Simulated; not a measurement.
Consider CuTe2 (1T sheet).

The cell holds 3 atoms: 1 Cu and 2 Te. Its edges and angles: a = 3.614 Å, b = 3.614 Å, c = 30.324 Å, α = 90.0°, β = 90.0°, γ = 120.0°. Vacuum lies along c.

```xyz
3
Lattice="0.0000 2.5554 2.5554 2.5554 -2.5554 0.0000 17.5074 17.5074 -17.5074" Properties=species:S:1:pos:R:3
Cu    5.5604    5.5604   -5.5604
Te    8.2228    5.6675   -5.6675
Te    5.4534    5.4534   -2.8980
```

The structure was relaxed with PBE. The structure was generated from a model, not taken from a measurement. The runs that relaxed it are not among those shown. The program's search for lower electronic states was switched off, so nothing shows that the state found is the lowest. Spin-orbit coupling is left out unless a run names it. PAW set soft_2, made with PBE.

A constrained-RPA run (non-magnetic PBE; Cu d + anion p, bands v10 to c1, 6×6×1 mesh, medium accuracy) builds 11 functions on bands 7.7 eV wide, with 19.0 electrons in the window. The bare on-site interaction is 27.0 eV and the bare J 0.93 eV.

**Question.** What U and J survive the screening?

On the Cu d shell, U = 8.56 eV (32 % of the bare value), U′ = 7.02 eV, J = 0.77 eV.

The parent state is non-magnetic and the interaction static (zero frequency); U depends on the window and the orbitals, so it belongs to this model alone. A window that holds the anion p bands defines a model with explicit ligands; its U belongs to that model and is not the U of DFT+U.

The run (SCF and constrained RPA, PBE, CuTe2, 3 atoms, k-mesh 6×6×1, cutoff 420 eV, screening k-mesh 6×6×1) took 12 min on 8 threads of Arm Neoverse V1, shared host.

[Paths, hosts, dates, memory and timing lines, banners, echoed tables and standing remarks are left out of the program output.]

[Logs are printed without paths, hosts, clocks, repeated set-up lines and the standing remarks that a program may print on its own settings, such as how far it seeks lower states.]

[Runs of the session that timed out or met a known fault of the program may be left out.]

[Hosts, paths, dates, database ids (printed as entryN), source tags and the programs' standing remarks are cut or masked in the printed files.]
